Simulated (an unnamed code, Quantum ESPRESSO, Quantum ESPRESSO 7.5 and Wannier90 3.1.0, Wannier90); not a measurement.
# Ballistic channels from Wannier functions: zigzag K chain, bond 4.10 Å, width 0.8 Å

Aim: a Wannier model and the conductance steps that follow from it, for this wire: zigzag K chain, bond 4.10 Å, width 0.8 Å.

Main program and level: Quantum ESPRESSO 7.5 and Wannier90 3.1.0; plane-wave DFT, PBE, PseudoDojo norm-conserving pseudopotentials (cross-check by the unnamed code with PAW datasets).

## (1) The starting structure

The cell holds 2 atoms: 2 K. Its edges and angles: a = 9.000 Å, b = 8.000 Å, c = 8.042 Å, α = 90.0°, β = 90.0°, γ = 90.0°. Vacuum lies along a and b. The structure's axis is c.

Structure file:

```cif
data_structure
_symmetry_space_group_name_H-M 'P 1'
_symmetry_Int_Tables_number 1
_cell_length_a 9.0000
_cell_length_b 8.0000
_cell_length_c 8.0424
_cell_angle_alpha 90.000
_cell_angle_beta 90.000
_cell_angle_gamma 90.000
_cell_volume 579.05
loop_
_atom_site_label
_atom_site_type_symbol
_atom_site_fract_x
_atom_site_fract_y
_atom_site_fract_z
_atom_site_occupancy
K1 K 0.95556 0.00000 0.00000 1
K2 K 0.04444 0.00000 0.50000 1
```

## (2) Self-consistent run

Contents of scf.in:

```
&control
  prefix = 'scf'
  outdir = './out'
  pseudo_dir = './pseudo'
  calculation = 'scf'
  tprnfor = .true.
/
&system
  ibrav = 0
  nat = 2
  ntyp = 1
  ecutwfc = 66
  ecutrho = 264
  occupations = 'smearing'
  smearing = 'mv'
  degauss = 0.005
/
&electrons
  conv_thr = 1e-07
  mixing_beta = 0.4
  electron_maxstep = 120
  mixing_mode = 'local-TF'
/
ATOMIC_SPECIES
  K   39.0983  K.dojo-sr-pbe-0.4.1-standard.upf
CELL_PARAMETERS angstrom
  9.00000000000000 0.00000000000000 0.00000000000000
  0.00000000000000 8.00000000000000 0.00000000000000
  0.00000000000000 0.00000000000000 8.04238770515324
ATOMIC_POSITIONS crystal
  K   -0.044444444400 0.000000000000 0.000000000000
  K   0.044444444400 0.000000000000 0.500000000000
K_POINTS automatic
  1 1 12 0 0 0
```

Started as:

```
OMP_NUM_THREADS=1 mpirun -n 4 pw.x -nk 1 -in scf.in > scf.out
```

Log:

```text
Program PWSCF v.7.5 starts
[citation notice left out]

     Parallel version (MPI & OpenMP), running on       4 processor cores
     Number of MPI processes:                 4
     Threads/MPI process:                     1

     MPI processes distributed on     1 nodes
[...]
Current dimensions of program PWSCF are:
     Max number of different atomic species (ntypx) = 10
     Max number of k-points (npk) =  40000
     Max angular momentum in pseudopotentials (lmaxx) =  4
     Message from routine setup:
     using ibrav=0 with symmetry is DISCOURAGED, use correct ibrav instead

     R & G space division:  proc/nbgrp/npool/nimage =       4
     Subspace diagonalization in iterative solution of the eigenvalue problem:
     a serial algorithm will be used

     Parallelization info
     --------------------
     sticks:   dense  smooth     PW     G-vecs:    dense   smooth      PW
     Min        1350    1350    355                70741    70741    9549
     Max        1351    1351    356                70742    70742    9550
     Sum        5401    5401   1421               282967   282967   38197

     Using Slab Decomposition

     bravais-lattice index     =            0
     lattice parameter (alat)  =      17.0075  a.u.
     unit-cell volume          =    3907.6360 (a.u.)^3
     number of atoms/cell      =            2
     number of atomic types    =            1
     number of electrons       =        18.00
     number of Kohn-Sham states=           13
     kinetic-energy cutoff     =      66.0000  Ry
     charge density cutoff     =     264.0000  Ry
     scf convergence threshold =      1.0E-07
     mixing beta               =       0.4000
     number of iterations used =            8  local-TF  mixing
     Exchange-correlation= PBE
                           (   1   4   3   4   0   0   0)

     celldm(1)=  17.007535  celldm(2)=   0.000000  celldm(3)=   0.000000
     celldm(4)=   0.000000  celldm(5)=   0.000000  celldm(6)=   0.000000

     crystal axes: (cart. coord. in units of alat)
               a(1) = (   1.000000   0.000000   0.000000 )
               a(2) = (   0.000000   0.888889   0.000000 )
               a(3) = (   0.000000   0.000000   0.893599 )

     reciprocal axes: (cart. coord. in units 2 pi/alat)
               b(1) = (  1.000000  0.000000  0.000000 )
               b(2) = (  0.000000  1.125000  0.000000 )
               b(3) = (  0.000000  0.000000  1.119071 )

     PseudoPot. # 1 for K  read from file:
     ./pseudo/K.dojo-sr-pbe-0.4.1-standard.upf
     Pseudo is Norm-conserving + core correction, Zval =  9.0
     Generated using ONCVPSP code by D. R. Hamann
     Using radial grid of 2222 points,  6 beta functions with:
                l(1) =   0
                l(2) =   0
                l(3) =   1
                l(4) =   1
                l(5) =   2
                l(6) =   2

     atomic species   valence    mass     pseudopotential
     K                 9.00    39.09830     K ( 1.00)

      8 Sym. Ops., with inversion, found ( 4 have fractional translation)

   Cartesian axes

     site n.     atom                  positions (alat units)
         1        K      tau(   1) = (  -0.0444444   0.0000000   0.0000000  )
         2        K      tau(   2) = (   0.0444444   0.0000000   0.4467993  )

     number of k points=     7  Marzari-Vanderbilt smearing, width (Ry)=  0.0050
                       cart. coord. in units 2pi/alat
        k(    1) = (   0.0000000   0.0000000   0.0000000), wk =   0.1666667
        k(    2) = (   0.0000000   0.0000000   0.0932559), wk =   0.3333333
        k(    3) = (   0.0000000   0.0000000   0.1865118), wk =   0.3333333
        k(    4) = (   0.0000000   0.0000000   0.2797677), wk =   0.3333333
        k(    5) = (   0.0000000   0.0000000   0.3730235), wk =   0.3333333
        k(    6) = (   0.0000000   0.0000000   0.4662794), wk =   0.3333333
        k(    7) = (   0.0000000   0.0000000  -0.5595353), wk =   0.1666667

     Dense  grid:   282967 G-vectors     FFT dimensions: (  90,  80,  80)

     Estimated max dynamical RAM per process >      89.74 MB

     Estimated total dynamical RAM >     358.98 MB

     Initial potential from superposition of free atoms

     starting charge      17.9615, renormalised to      18.0000

     negative rho (up, down):  3.812E-05 0.000E+00
     Starting wfcs are   10 randomized atomic wfcs +    3 random wfcs

     total cpu time spent up to now is        1.0 secs

     per-process dynamical memory:    49.5 Mb

     Self-consistent Calculation

     iteration #  1     ecut=    66.00 Ry     beta= 0.40
     Davidson diagonalization with overlap
     ethr =  1.00E-02,  avg # of iterations =  5.0

     Threshold (ethr) on eigenvalues was too large:
     Diagonalizing with lowered threshold

     Davidson diagonalization with overlap
     c_bands:  1 eigenvalues not converged
     c_bands:  1 eigenvalues not converged
     c_bands:  1 eigenvalues not converged
     c_bands:  1 eigenvalues not converged
     c_bands:  2 eigenvalues not converged
     c_bands:  1 eigenvalues not converged
     ethr =  1.34E-05,  avg # of iterations = 19.0

     total cpu time spent up to now is        8.2 secs

     total energy              =    -120.16776005 Ry
     estimated scf accuracy    <       0.00316228 Ry

     iteration #  2     ecut=    66.00 Ry     beta= 0.40
[...]
total energy              =    -120.16785818 Ry
     estimated scf accuracy    <       0.00197627 Ry

     iteration #  3     ecut=    66.00 Ry     beta= 0.40
[...]
total energy              =    -120.16831977 Ry
     estimated scf accuracy    <       0.00009996 Ry

     iteration #  4     ecut=    66.00 Ry     beta= 0.40
[...]
total energy              =    -120.16833447 Ry
     estimated scf accuracy    <       0.00001836 Ry

     iteration #  5     ecut=    66.00 Ry     beta= 0.40
[...]
total energy              =    -120.16834333 Ry
     estimated scf accuracy    <       0.00000753 Ry

     iteration #  6     ecut=    66.00 Ry     beta= 0.40
[...]
total energy              =    -120.16834520 Ry
     estimated scf accuracy    <       0.00000061 Ry

     iteration #  7     ecut=    66.00 Ry     beta= 0.40
[...]
total energy              =    -120.16834635 Ry
     estimated scf accuracy    <       0.00000020 Ry

     iteration #  8     ecut=    66.00 Ry     beta= 0.40
[...]
End of self-consistent calculation

          k = 0.0000 0.0000 0.0000 ( 35359 PWs)   bands (ev):

   -34.0957 -34.0880 -17.6298 -17.5736 -17.5695 -17.5652 -17.5557 -17.5059
    -2.1730   0.0618   0.1427   0.4040   0.4367

          k = 0.0000 0.0000 0.0933 ( 35379 PWs)   bands (ev):

   -34.0956 -34.0881 -17.6280 -17.5732 -17.5693 -17.5656 -17.5559 -17.5079
    -2.1538  -0.1026   0.0826   0.4459   0.4938

          k = 0.0000 0.0000 0.1865 ( 35423 PWs)   bands (ev):

   -34.0952 -34.0885 -17.6226 -17.5721 -17.5686 -17.5667 -17.5566 -17.5135
    -2.0963  -0.4202   0.1156   0.4745   0.5451

          k = 0.0000 0.0000 0.2798 ( 35411 PWs)   bands (ev):

   -34.0946 -34.0891 -17.6142 -17.5701 -17.5686 -17.5675 -17.5577 -17.5222
    -2.0012  -0.7272   0.1721   0.5215   0.6227

          k = 0.0000 0.0000 0.3730 ( 35371 PWs)   bands (ev):

   -34.0938 -34.0899 -17.6036 -17.5715 -17.5671 -17.5660 -17.5591 -17.5331
    -1.8696  -1.0127   0.2499   0.5847   0.6966

          k = 0.0000 0.0000 0.4663 ( 35376 PWs)   bands (ev):

   -34.0928 -34.0908 -17.5924 -17.5759 -17.5644 -17.5625 -17.5608 -17.5448
    -1.7030  -1.2723   0.3478   0.5910   0.6629

[...]
the Fermi energy is    -1.4939 ev

!    total energy              =    -120.16834680 Ry
     estimated scf accuracy    <       0.00000009 Ry
     smearing contrib. (-TS)   =      -0.00026794 Ry
     internal energy E=F+TS    =    -120.16807886 Ry

     The total energy is F=E-TS. E is the sum of the following terms:
     one-electron contribution =    -128.37400864 Ry
     hartree contribution      =      62.92079749 Ry
     xc contribution           =     -25.31061152 Ry
     ewald contribution        =     -29.40425619 Ry

     convergence has been achieved in   8 iterations

     Forces acting on atoms (cartesian axes, Ry/au):

     atom    1 type  1   force =    -0.00170147    0.00000000    0.00000000
     atom    2 type  1   force =     0.00170147    0.00000000    0.00000000

     Total force =     0.002406     Total SCF correction =     0.000076

[...]
=------------------------------------------------------------------------------=
   JOB DONE.
=------------------------------------------------------------------------------=
```

The job ended after 24 s (4 MPI ranks of Arm Neoverse N1, shared host; peak memory 0.55 GiB).

Numbers from this step:

```
free energy  : -1634.9736 eV
Fermi energy : -1.494 eV
```

The program's own clock; routines nest. Time by routine:

| routine | wall time (s) | calls |
| --- | --- | --- |
| PWSCF | 23.83 | 1 |
| electrons | 22.53 | 1 |
| c_bands | 16.79 | 9 |
| cegterg | 16.03 | 63 |
| h_psi | 14.29 | 440 |
| fftw | 13.68 | 5851 |
| vloc_psi | 12.79 | 440 |
| mix_rho | 2.7 | 9 |
| sum_band | 2.37 | 9 |
| ffts | 1.48 | 416 |
| init_run | 0.9 | 1 |
| calbec | 0.78 | 468 |
| v_of_rho | 0.73 | 9 |
| add_vuspsi | 0.73 | 440 |

The run needed 8 iterations to bring the estimated error under 1e-07 Ry; the largest force on any atom, held or free, is 0.04 eV/Å.

## (3) Full uniform mesh without symmetry

Wannier90 needs the states on a whole uniform mesh, listed point by point, without symmetry.

nscf.in is the input of step 2 with these lines changed:

```diff
@@ -1,7 +1,6 @@
 &control
-  prefix = 'scf'
+  prefix = 'nscf'
   outdir = './out'
   pseudo_dir = './pseudo'
-  calculation = 'scf'
-  tprnfor = .true.
+  calculation = 'nscf'
 /
@@ -16,5 +15,8 @@
   degauss = 0.005
+  nosym = .true.
+  noinv = .true.
+  nbnd = 17
 /
 &electrons
-  conv_thr = 1e-07
+  conv_thr = 1e-09
   mixing_beta = 0.4
@@ -22,2 +24,3 @@
   mixing_mode = 'local-TF'
+  diago_full_acc = .true.
 /
@@ -32,3 +35,9 @@
   K   0.044444444400 0.000000000000 0.500000000000
-K_POINTS automatic
-  1 1 12 0 0 0
+K_POINTS crystal
+6
+  0.0000000000 0.0000000000 0.0000000000 0.1666666667
+  0.0000000000 0.0000000000 0.1666666667 0.1666666667
+  0.0000000000 0.0000000000 0.3333333333 0.1666666667
+  0.0000000000 0.0000000000 0.5000000000 0.1666666667
+  0.0000000000 0.0000000000 0.6666666667 0.1666666667
+  0.0000000000 0.0000000000 0.8333333333 0.1666666667
```

Started as:

```
cp -r out/scf.save out/nscf.save
cp out/scf.xml out/nscf.xml
OMP_NUM_THREADS=1 mpirun -n 4 pw.x -nk 1 -in nscf.in > nscf.out
```

Log:

```text
[banner, memory and clock lines left out]
Program PWSCF v.7.5 starts
[citation notice left out]

[...]
bravais-lattice index     =            0
     lattice parameter (alat)  =      17.0075  a.u.
     unit-cell volume          =    3907.6360 (a.u.)^3
     number of atoms/cell      =            2
     number of atomic types    =            1
     number of electrons       =        18.00
     number of Kohn-Sham states=           17
     kinetic-energy cutoff     =      66.0000  Ry
     charge density cutoff     =     264.0000  Ry
     Exchange-correlation= PBE
                           (   1   4   3   4   0   0   0)

[...]
PseudoPot. # 1 for K  read from file:
     ./pseudo/K.dojo-sr-pbe-0.4.1-standard.upf
     Pseudo is Norm-conserving + core correction, Zval =  9.0
     Generated using ONCVPSP code by D. R. Hamann
     Using radial grid of 2222 points,  6 beta functions with:
                l(1) =   0
                l(2) =   0
                l(3) =   1
                l(4) =   1
                l(5) =   2
                l(6) =   2

     atomic species   valence    mass     pseudopotential
     K                 9.00    39.09830     K ( 1.00)

     No symmetry found

[...]
number of k points=     6  Marzari-Vanderbilt smearing, width (Ry)=  0.0050
[...]
Dense  grid:   282967 G-vectors     FFT dimensions: (  90,  80,  80)

     The potential is recalculated from file :
     ./out/nscf.save/charge-density

     Starting wfcs are   10 randomized atomic wfcs +    7 random wfcs

     Band Structure Calculation
     Davidson diagonalization with overlap

     ethr =  5.56E-12,  avg # of iterations = 87.5

     End of band structure calculation

          k = 0.0000 0.0000 0.0000 ( 35359 PWs)   bands (ev):

   -34.0976 -34.0899 -17.6318 -17.5752 -17.5711 -17.5669 -17.5573 -17.5079
    -2.1735   0.0614   0.1422   0.4032   0.4360   0.4755   0.6260   1.1507
     1.1889

          k = 0.0000 0.0000 0.1865 ( 35423 PWs)   bands (ev):

   -34.0971 -34.0904 -17.6245 -17.5737 -17.5702 -17.5683 -17.5582 -17.5154
    -2.0967  -0.4207   0.1152   0.4742   0.5418   0.6892   0.9611   1.0185
     1.1159

[...]
the Fermi energy is    -1.4942 ev
     (compare with:    -1.4939 eV, computed in scf)

[...]
```

The job ended after 37 s (4 MPI ranks; peak memory 0.29 GiB; 2.5 min of CPU time).

The program's own clock; routines nest. Time by routine:

| routine | wall time (s) | calls |
| --- | --- | --- |
| PWSCF | 36.44 | 1 |
| electrons | 36.05 | 1 |
| c_bands | 36.05 | 1 |
| cegterg | 35.31 | 29 |
| h_psi | 29.06 | 560 |
| vloc_psi | 26.32 | 560 |
| fftw | 24.39 | 10168 |
| h_psi:calbec | 1.31 | 560 |
| add_vuspsi | 1.3 | 560 |
| calbec | 1.3 | 560 |
| g_psi | 0.33 | 525 |
| init_run | 0.26 | 1 |
| cdiaghg | 0.2 | 531 |
| potinit | 0.11 | 1 |

(Continued in part 2 of 5.)

[Logs are printed without paths, hosts, clocks, repeated set-up lines and the standing remarks that a program may print on its own settings, such as how far it seeks lower states.]

[Hosts, paths, dates, database ids (printed as entryN), source tags and the programs' standing remarks are cut or masked in the printed files.]

[Maps of the electrostatic potential energy from the unnamed code leave out the sawtooth potential of an applied field or a dipole correction, so their vacuum need not be flat; planar profiles and work functions include it.]
